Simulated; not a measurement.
# Simulated STM of Cu(110)-(2x1)-Fe surface alloy, part 2 of 3

Aim: Tersoff-Hamann images and vacuum spectra of Cu(110)-(2x1)-Fe surface alloy.

Plane-wave DFT, PBE-D3(BJ), built-in PAW (the session's first sound run).

So far, work function, upper face (eV): step 2 (relaxing the slab) 3.98.

### Step 3. Band densities for the images

This step: plane-wave DFT, PBE-D3(BJ), built-in PAW; Tersoff-Hamann images.

In the Tersoff-Hamann model the current follows the density of the states between the Fermi level and the bias, at the tip's place. That density is a faint tail, so the mesh is dense, empty bands are added and converged tightly, and narrow windows give the spectrum.

File input.yaml:

```yaml
crystal:
  lattice:
    - [3.61, 0.0, 0.0]
    - [0.0, 5.1053109602, 0.0]
    - [0.0, 0.0, 22.4053109602]
  atoms:
    - { symbol: Cu, position: [0.0, 0.0, 0.3793743374] }
    - { symbol: Cu, position: [0.0, 0.5, 0.3793743374] }
    - { symbol: Cu, position: [0.5, 0.25, 0.4363397481] }
    - { symbol: Cu, position: [0.5, 0.75, 0.4363397481] }
    - { symbol: Cu, position: [0.0, 0.0, 0.490480304] }
    - { symbol: Cu, position: [0.0, 0.5, 0.4923179879] }
    - { symbol: Cu, position: [0.5, 0.2501063519, 0.5498488454] }
    - { symbol: Cu, position: [0.5, 0.7498936481, 0.5498488454] }
    - { symbol: Cu, position: [0.0, 0.0, 0.6001827966] }
    - { symbol: Fe, position: [0.0, 0.5, 0.6076606592], spin: 3.0 }
magnetization:
  spin_polarized: true
kpoints:
  mp_grid: { grid: [16, 12, 1] }
hamiltonian:
  xc: pbe
  dispersion: d3bj
scf:
  occupations: { method: fermi_dirac, width: 0.05 }
  convergence: { dr2_threshold: 1.0e-09 }
  n_extra_bands: 22
efield:
  axis: 3
  dipole_correction: true
  ramp_position: 0.97
  ramp_width: 0.06
output:
  band_densities:
    - { e_range: [-0.3, 0] }
    - { e_range: [-1.0, 0] }
    - { e_range: [-2.0, 0] }
    - { e_range: [0, 0.3] }
    - { e_range: [0, 1.0] }
    - { e_range: [0, 2.0] }
    - { e_range: [-2.0, -1.8] }
    - { e_range: [-1.8, -1.6] }
    - { e_range: [-1.6, -1.4] }
    - { e_range: [-1.4, -1.2] }
    - { e_range: [-1.2, -1.0] }
    - { e_range: [-1.0, -0.8] }
    - { e_range: [-0.8, -0.6] }
    - { e_range: [-0.6, -0.4] }
    - { e_range: [-0.4, -0.2] }
    - { e_range: [-0.2, 0.0] }
    - { e_range: [0.0, 0.2] }
    - { e_range: [0.2, 0.4] }
    - { e_range: [0.4, 0.6] }
    - { e_range: [0.6, 0.8] }
    - { e_range: [0.8, 1.0] }
    - { e_range: [1.0, 1.2] }
    - { e_range: [1.2, 1.4] }
    - { e_range: [1.4, 1.6] }
    - { e_range: [1.6, 1.8] }
    - { e_range: [1.8, 2.0] }
  band_residual_tolerance: 0.0001
  dos: { projected: true, e_range: [-5, 4] }
  write_potential: true
  write_density: true
  volumetric_format: npy
```

Run with:

```bash
$ dft run input.yaml --threads 4 --pin off --max-ram 6144MiB --backend cpu --events-out ev --progress --plain --runs-dir out
```

Numbers of over 12 decimals in the logs are rounded to 6 here.

Log:

```text
[...]
Crystal: 10 atoms, lattice volume = 412.934 Å³
Basis set: ecut = 420 eV, 8047 PW (Γ)
Bands: 116, of which v1, the nominal top of the filled ones, is band 94 counted from 1 (93 counted from 0)
Symmetry: 4 space group operations
k-points: 63 of 192
[...]
Starting moments: Σ|m| = 3 μB on 1 of 10 sites
[...]
SCF iter   1: F=—  HF=-64113.204545 eV  |F-HF|=—  |Δ(HF+E_count)|=         —  Δρ=7.16e-2 (↑6.45e-2 ↓7.16e-2)  dr2=5.28e1  dr2_m=1.62e-1  M=3.234 μB ∫|m|=3.430 μB  β_m=1.00  ethr=3.10e-3  p=0.000 e·Å  D=4.11e-8 V/Å  ΔV_dip=-0.00 eV  dr2_dipole=8.41e-1  V_vac-E_F(+/−)=4.45/4.45 eV  ⟨swp⟩=8.3  Hψ=64996  notcnv=0  defer=544
[...]
SCF iter  23: F=-64106.177384 eV  HF=-64106.177384 eV  |F-HF|=7.28e-12  |Δ(HF+E_count)|=   1.34e-9  Δρ=3.16e-7 (↑7.44e-8 ↓3.16e-7)  dr2=7.96e-10  dr2_m=7.66e-11  M=3.249 μB ∫|m|=3.678 μB  ethr=1.00e-12  p=0.024 e·Å  D=1.06e-2 V/Å  ΔV_dip=-0.24 eV  dr2_dipole=7.90e-11  V_vac-E_F(+/−)=4.00/4.24 eV  ⟨swp⟩=17.4  Hψ=71373  notcnv=0
[...]
SCF 1 converged in 23 iterations: F = -64106.177384 eV  dr2 = 7.96e-10
[...]
solved again in the potential of the output density, not every published eigenvalue holds within its bar: in spin ↑, 252 eigenvalues moved, the lowest at band 9; the one that moved furthest (k=59, band 37), published at -53.070 eV, moved by 0.00021 eV, against a bar of 0.00012 eV; in spin ↓, 377 eigenvalues moved, the lowest at band 9; the one that moved furthest (k=56, band 9), published at -83.558 eV, moved by 0.00 [...]
[...]
SCF converged after 23 iterations
Magnetization: 3.2491 μB (95.1245 up, 91.8755 down)
Absolute magnetization: 3.6891 μB (∫|ρ↑−ρ↓|, with the PAW one-centre terms)
[...]
Per-site moments (μB) at R_I (Å): [(0.00178054, 1.026863), (0.00374745, 1.043847), (-0.00655928, 1.040162), (-0.00655928, 1.040162), (-0.010193, 1.013891), (0.023466, 1.043847), (0.033548, 1.023818), (0.033548, 1.023818), (0.048973, 1.013891), (3.009324, 1.055236)]
Free energy (F): -64106.177384 eV
[...]
Internal energy: -64106.131866 eV  (E = F + TS)
E sigma→0 (E₀):  -64106.154625 eV
Entropy (-TS):   -0.045518 eV (-4.552 meV/atom)
Fermi energy:    1.967301 eV
Dipole field:    D = 0.010642 V/Å  (p = 0.024284 e·Å, saw-weighted, corrected)
Work function:   Φ+ = 3.9983 eV   Φ− = 4.2367 eV
[...]
--- Band table (eV; the first three rows and the last of 126) ---
  k-point 0 ↑: bands = [... 90 lower, 0.5290, 0.5470, 0.6071, 1.8370, 2.0050, 2.2987, 2.7743, 2.7817, ... 18 higher]
  k-point 1 ↑: bands = [... 90 lower, 0.4920, 0.5247, 0.6289, 1.3274, 1.9323, 2.3465, 2.6872, 3.4759, ... 18 higher]
  k-point 2 ↑: bands = [... 90 lower, 0.4699, 0.4900, 0.6881, 0.8903, 1.2143, 2.4655, 2.9831, 3.5789, ... 18 higher]
  k-point 62 ↓: bands = [... 90 lower, 1.5005, 1.7165, 1.7961, 2.1288, 2.3172, 2.6202, 2.7907, 3.1183, ... 18 higher]
--- Band densities, each state counted as filled ---
  window                                       electrons  max residual (eV)  cut levels
  e_range: [-0.3, 0]                 0.473958 + 1.348958             2.8e-6           0
  e_range: [-1, 0]                   1.625000 + 3.015625             2.8e-6           0
  e_range: [-2, 0]                 14.963542 + 14.625000             2.8e-6           0
  e_range: [0, 0.3]                  0.520833 + 1.177083             1.0e-5           0
  e_range: [0, 1]                    1.776042 + 4.234375             5.0e-5           0
  e_range: [0, 2]                    3.526042 + 6.250000             5.0e-5           0
  e_range: [-2, -1.8]                4.458333 + 3.593750             2.4e-6           0
  e_range: [-1.8, -1.6]              4.401042 + 4.041667             2.2e-6           0
  e_range: [-1.6, -1.4]              3.432292 + 2.760417             2.2e-6           0
  e_range: [-1.4, -1.2]              0.520833 + 0.708333             2.1e-6           0
  e_range: [-1.2, -1]                0.526042 + 0.505208             2.3e-6           0
  e_range: [-1, -0.8]                0.333333 + 0.453125             2.0e-6           0
  e_range: [-0.8, -0.6]              0.395833 + 0.473958             2.7e-6           0
  e_range: [-0.6, -0.4]              0.343750 + 0.479167             2.7e-6           0
  e_range: [-0.4, -0.2]              0.239583 + 0.625000             2.6e-6           0
  e_range: [-0.2, 0]                 0.312500 + 0.984375             2.8e-6           0
  e_range: [0, 0.2]                  0.385417 + 0.682292             1.0e-5           0
  e_range: [0.2, 0.4]                0.244792 + 1.083333             8.8e-6           0
  e_range: [0.4, 0.6]                0.348958 + 1.171875             4.4e-5           0
  e_range: [0.6, 0.8]                0.406250 + 0.687500             2.3e-5           0
  e_range: [0.8, 1]                  0.390625 + 0.609375             5.0e-5           0
  e_range: [1, 1.2]                  0.291667 + 0.484375             3.6e-5           0
  e_range: [1.2, 1.4]                0.343750 + 0.427083             8.2e-6           0
  e_range: [1.4, 1.6]                0.348958 + 0.296875             1.8e-5           0
  e_range: [1.6, 1.8]                0.375000 + 0.322917             4.1e-6           0
  e_range: [1.8, 2]                  0.390625 + 0.484375             1.2e-5           0
```

It took 7.6 min on 4 threads of Arm Neoverse V2, shared host; peak memory 5.5 GiB; 30 min of CPU time.

Numbers from this step:

* energy at zero smearing: -64106.1546 eV
* total moment: 3.249 μB
* work function, upper face: 3.998 eV
* work function, lower face: 4.237 eV
* dipole along the normal: 0.02428 e·Å
* decay constant at -0.3 V: 1.071 Å⁻¹
* decay constant at -1 V: 1.134 Å⁻¹
* decay constant at -2 V: 1.158 Å⁻¹
* decay constant at +0.3 V: 1.153 Å⁻¹
* decay constant at +1 V: 0.9567 Å⁻¹
* decay constant at +2 V: 0.9397 Å⁻¹
* step between the vacuum levels: -0.2384 eV

Tip height over the top atom over a1 and a2. Constant current at the density 2.979e-06 e/Å^3, sample bias +0.3 V.

Ten even steps from '_' (4.12 Å) to '@' (4.71 Å):
```
::::::::::........________________........::::::::
----------::::::::::............::::::::::--------
==============------------------------============
********++++++++++++++========++++++++++++++******
############****************************##########
%%%%%%%%%%%%%%########################%%%%%%%%%%%%
@@@@@@@@@@@@%%%%%%%%%%%%%%%%%%%%%%%%%%%%@@@@@@@@@@
@@@@@@@@@@@@@@@@@@%%%%%%%%%%%%%%%%@@@@@@@@@@@@@@@@
@@@@@@@@@@@@@@@@@@@@@@%%%%%%%%@@@@@@@@@@@@@@@@@@@@
@@@@@@@@@@@@@@@@@@%%%%%%%%%%%%%%%%@@@@@@@@@@@@@@@@
@@@@@@@@@@@@%%%%%%%%%%%%%%%%%%%%%%%%%%%%@@@@@@@@@@
%%%%%%%%%%%%%%########################%%%%%%%%%%%%
############****************************##########
********++++++++++++++========++++++++++++++******
==============------------------------============
----------::::::::::............::::::::::--------
::::::::::........________________........::::::::
::::..........________________________..........::
```
Columns: a1 from 0 to 0.96; rows upwards: a2 from 0 to 0.944.

Tip height over the top atom over a1 and a2. Constant current at the density 2.341e-06 e/Å^3, sample bias +0.3 V, tip polarisation 0.4 along the up spin.

Ten even steps from '0' (4.17 Å) to '9' (4.70 Å):
```
2222111110000000011111222
3333222221111111122222333
4444443333333333333344444
6665555554444444455555566
7777776666666666666677777
8888887777777777777788888
9999988888888888888889999
9999999998888888899999999
9999999999888888999999999
9999999998888888899999999
9999988888888888888889999
8888887777777777777788888
7777776666666666666677777
6665555554444444455555566
4444443333333333333344444
3333222221111111122222333
2222111110000000011111222
1111111000000000000111111
```
Columns: a1 from 0 to 0.96; rows upwards: a2 from 0 to 0.944.

Tip height over the top atom over a1 and a2. Constant current at the density 2.930e-06 e/Å^3, sample bias -0.3 V, tip polarisation 0.4 along the up spin.

Ten even steps from '0' (4.38 Å) to '9' (4.61 Å):
```
2222221110000000011122222
3333222111100001111222333
4444333222111111222333444
5555544433222222334445555
7766665544433334445566667
8887776655544445556677788
9998887766555555667788899
9999988776666666677889999
9999988776666666677889999
9999988776666666677889999
9998887766555555667788899
8887776655544445556677788
7766665544433334445566667
5555544433222222334445555
4444333222111111222333444
3333222111100001111222333
2222221110000000011122222
2222211100000000001112222
```
Columns: a1 from 0 to 0.96; rows upwards: a2 from 0 to 0.944.

Tip height over the top atom over a1 and a2. Constant current at the density 7.312e-06 e/Å^3, sample bias -1 V.

Ten even steps from '_' (4.44 Å) to '@' (4.57 Å):
```
========----::::..________________..::::----======
++========--::::....____________....::::--========
++++++++====--::::....________....::::--====++++++
******++++====--::::............::::--====++++****
######****++====--::::........::::--====++****####
%%%%%%####**++====--::::::::::::--====++**####%%%%
@@@@%%%%####**++====----::::----====++**####%%%%@@
@@@@@@@@%%##****++====--------====++****##%%@@@@@@
@@@@@@@@%%%%##**++====--------====++**##%%%%@@@@@@
@@@@@@@@%%##****++====--------====++****##%%@@@@@@
@@@@%%%%####**++====----::::----====++**####%%%%@@
%%%%%%####**++====--::::::::::::--====++**####%%%%
######****++====--::::........::::--====++****####
******++++====--::::............::::--====++++****
++++++++====--::::....________....::::--====++++++
++========--::::....____________....::::--========
========----::::..________________..::::----======
========----::....________________....::----======
```
Columns: a1 from 0 to 0.96; rows upwards: a2 from 0 to 0.944.

Density over a1 and a2. Constant height 4.5 Å over the top atom, sample bias -1 V.

Values in units of 1e-6 e/Å³, 12 rows by 16 columns, each cell a mean:
```
7.4 7.3 7.2 7.1 6.9 6.7 6.6 6.5 6.5 6.5 6.6 6.8 6.9 7.1 7.2 7.3
7.5 7.4 7.3 7.2 7.0 6.8 6.7 6.6 6.5 6.6 6.7 6.9 7.0 7.2 7.4 7.5
7.8 7.7 7.6 7.4 7.2 7.0 6.8 6.7 6.7 6.7 6.9 7.1 7.3 7.5 7.7 7.8
8.1 8.0 7.9 7.7 7.4 7.2 7.0 6.9 6.8 6.9 7.1 7.3 7.5 7.7 8.0 8.1
8.5 8.4 8.2 8.0 7.7 7.4 7.2 7.0 7.0 7.1 7.3 7.5 7.8 8.0 8.3 8.4
8.6 8.5 8.3 8.1 7.8 7.5 7.3 7.1 7.1 7.2 7.3 7.6 7.9 8.2 8.4 8.5
8.5 8.4 8.2 8.0 7.7 7.4 7.2 7.1 7.0 7.1 7.3 7.5 7.8 8.1 8.3 8.5
8.3 8.2 8.0 7.8 7.5 7.3 7.1 6.9 6.9 7.0 7.1 7.4 7.6 7.9 8.1 8.2
7.9 7.8 7.7 7.5 7.3 7.0 6.9 6.7 6.7 6.8 6.9 7.1 7.3 7.5 7.7 7.8
7.6 7.5 7.4 7.3 7.1 6.9 6.7 6.6 6.6 6.6 6.8 6.9 7.1 7.3 7.5 7.6
7.4 7.3 7.2 7.1 6.9 6.7 6.6 6.5 6.5 6.5 6.6 6.8 7.0 7.1 7.3 7.4
7.3 7.3 7.2 7.0 6.8 6.7 6.6 6.5 6.4 6.5 6.6 6.7 6.9 7.1 7.2 7.3
```
Columns: a1 from 0 to 0.96; rows upwards: a2 from 0 to 0.944.

The local density of states 4 A over the top atom by energy, zero at the Fermi level; values in e/(Å³ eV):

```
energy (eV)  mean over the cell  over Fe (atom 10)  over Cu (atom 9)
      -1.90              1.1e-5             1.4e-5            1.2e-5
      -1.70              4.6e-6             7.1e-6            3.8e-6
      -1.50              4.0e-6             6.3e-6            4.0e-6
      -1.30              3.5e-5             3.9e-5            3.7e-5
      -1.10              2.7e-5             3.4e-5            2.7e-5
      -0.90              1.7e-5             2.1e-5            1.6e-5
      -0.70              1.4e-5             1.4e-5            1.6e-5
      -0.50              1.6e-5             1.6e-5            2.0e-5
      -0.30              1.8e-5             2.0e-5            2.0e-5
      -0.10              5.0e-5             7.2e-5            4.4e-5
       0.10              2.6e-5             4.3e-5            1.8e-5
       0.30              5.9e-5             7.6e-5            5.8e-5
       0.50              1.8e-4             2.0e-4            1.8e-4
       0.70              1.7e-4             2.1e-4            1.6e-4
       0.90              1.5e-4             2.0e-4            1.4e-4
       1.10              1.4e-4             1.9e-4            1.4e-4
       1.30              2.0e-4             2.8e-4            1.8e-4
       1.50              1.5e-4             2.2e-4            1.4e-4
       1.70              1.4e-4             2.3e-4            1.0e-4
       1.90              2.1e-4             3.3e-4            2.1e-4
```

Spin polarisation of the vacuum states at 4 A against energy, zero at the Fermi level:

```
energy (eV)  mean over the cell  over Fe (atom 10)  over Cu (atom 9)
      -1.90               0.412              0.644             0.215
      -1.70               0.278              0.558            0.0802
      -1.50               0.314              0.687            -0.142
      -1.30               0.255              0.419             0.103
      -1.10               0.529              0.666             0.410
      -0.90               0.447              0.640             0.292
      -0.70               0.145              0.673            -0.264
      -0.50               0.262              0.670           -0.0442
      -0.30              -0.159              0.113            -0.482
      -0.10              -0.732             -0.768            -0.699
       0.10              -0.322             -0.421            -0.305
       0.30              -0.153             -0.164            -0.230
       0.50             -0.0614             0.0552            -0.178
       0.70               0.163              0.204             0.133
       0.90             -0.0218           -0.00880            0.0566
       1.10              -0.258             -0.203            -0.161
       1.30               0.167              0.231             0.246
       1.50               0.105              0.184             0.148
       1.70              -0.215            -0.0845            -0.356
       1.90             -0.0144            -0.0731             0.125
```

States from -0.3 to 0 eV. Table of planar mean of the window's density by height over the top atom:

```
height over the top atom (Å)  planar mean of the window's density (e/Å³)
                        1.50                                     0.00214
                        1.75                                     0.00131
                        2.00                                      7.8e-4
                        2.25                                      4.7e-4
                        2.50                                      2.8e-4
                        2.75                                      1.7e-4
                        3.00                                      9.9e-5
                        3.25                                      5.8e-5
                        3.50                                      3.4e-5
                        3.75                                      2.0e-5
                        4.00                                      1.2e-5
                        4.25                                      6.9e-6
                        4.50                                      4.0e-6
                        4.75                                      2.3e-6
                        5.00                                      1.4e-6
                        5.25                                      7.9e-7
                        5.50                                      4.6e-7
                        5.75                                      2.7e-7
                        6.00                                      1.5e-7
                        6.25                                      9.0e-8
                        6.50                                      5.2e-8
                        6.75                                      3.1e-8
                        7.00                                      1.8e-8
```

Projected DOS per atom over height of the atomic layer and energy from the Fermi level. Layers: Cu2 Cu2 Cu2 Cu2 FeCu from below.

Values in states/eV, 22 rows by 5 columns, each cell a mean:
```
0.05 0.04 0.05 0.04 0.07
0.07 0.06 0.06 0.06 0.11
0.12 0.10 0.10 0.10 0.16
0.13 0.11 0.10 0.11 0.20
0.18 0.15 0.13 0.16 0.28
0.21 0.17 0.17 0.16 0.29
0.23 0.19 0.16 0.17 0.39
0.25 0.23 0.21 0.22 0.84
0.28 0.21 0.19 0.25 2.12
0.28 0.21 0.24 0.24 1.35
0.29 0.29 0.26 0.34 1.15
0.38 0.30 0.32 0.25 0.52
0.72 0.40 0.56 0.30 0.62
5.81 3.49 2.67 1.65 1.70
5.57 3.48 3.48 3.77 3.81
4.07 2.72 2.90 3.07 3.49
3.60 3.75 3.98 3.71 3.05
2.37 3.28 2.72 3.34 2.55
1.34 2.68 1.84 2.82 2.05
0.84 2.45 2.49 2.92 1.43
0.62 1.35 2.21 1.72 0.77
0.29 0.73 1.22 0.90 0.46
```
Columns: height of the atomic layer (Å) from 8.5 to 13.5; rows upwards: energy from the Fermi level (eV) from -4.97 to 3.92.

Spin density in the cb plane at fractional x = 0.000, with atoms of Cu and Fe within 0.2 Å of it.

Ten even steps from '0' (0.0 e/Å³) to '9' (5.3 e/Å³), each cell a mean:
```
00000000000000000000000000000000000000000000
00000000000000000000000000000000000000000000
00000000000000000000000000000000000000000000
00000000000000000000000000000000000000000000
00000000000000000000000000000000000000000000
00000000000000000000012210000000000000000000
00000000000000000000029810000000000000000000
00000000000000000000026510000000000000000000
00000000000000000000000000000000000000000000
00000000000000000000000000000000000000000000
00000000000000000000000000000000000000000000
00000000000000000000000000000000000000000000
00000000000000000000000000000000000000000000
00000000000000000000000000000000000000000000
```
Columns run along c (16.0 Å, from fractional 0.25 to 0.96 of the cell), rows up along b (5.1 Å). Atoms in or near the plane, at fractional coordinates: Cu at (0.38, 0.00), Cu at (0.38, 0.50), Cu at (0.49, 0.00), Cu at (0.49, 0.50), Cu at (0.60, 0.00), Fe at (0.61, 0.50).

Band density in the cb plane at fractional x = 0.000, with atoms of Cu and Fe within 0.2 Å of it.

Ten steps, logarithmic in the rise over the least value, from '0' (0.0 Å⁻³) to '9' (1.2 Å⁻³), each cell a mean:
```
00000001331000233000035310000000000000000000
00000000100000010000012110000000000000000000
00000000000000000000011110000000000000000000
00000000000000000000112210000000000000000000
00000000000000000001135421000000000000000000
00000001220000132102357753100000000000000000
00000001441001365202589974210000000000000000
00000001331001244102479864200000000000000000
00000000110000111001236632100000000000000000
00000000000000000001123311000000000000000000
00000000000000000000111110000000000000000000
00000000000000000000011110000000000000000000
00000001220000121000023210000000000000000000
00000001441000254100046310000000000000000000
```
Columns run along c (16.0 Å, from fractional 0.25 to 0.96 of the cell), rows up along b (5.1 Å). Atoms in or near the plane, at fractional coordinates: Cu at (0.38, 0.00), Cu at (0.38, 0.50), Cu at (0.49, 0.00), Cu at (0.49, 0.50), Cu at (0.60, 0.00), Fe at (0.61, 0.50).

(Continued in part 3 of 3.)

[Logs are printed without paths, hosts, clocks, repeated set-up lines and the standing remarks that a program may print on its own settings, such as how far it seeks lower states.]

[Hosts, paths, dates, database ids (printed as entryN), source tags and the programs' standing remarks are cut or masked in the printed files.]
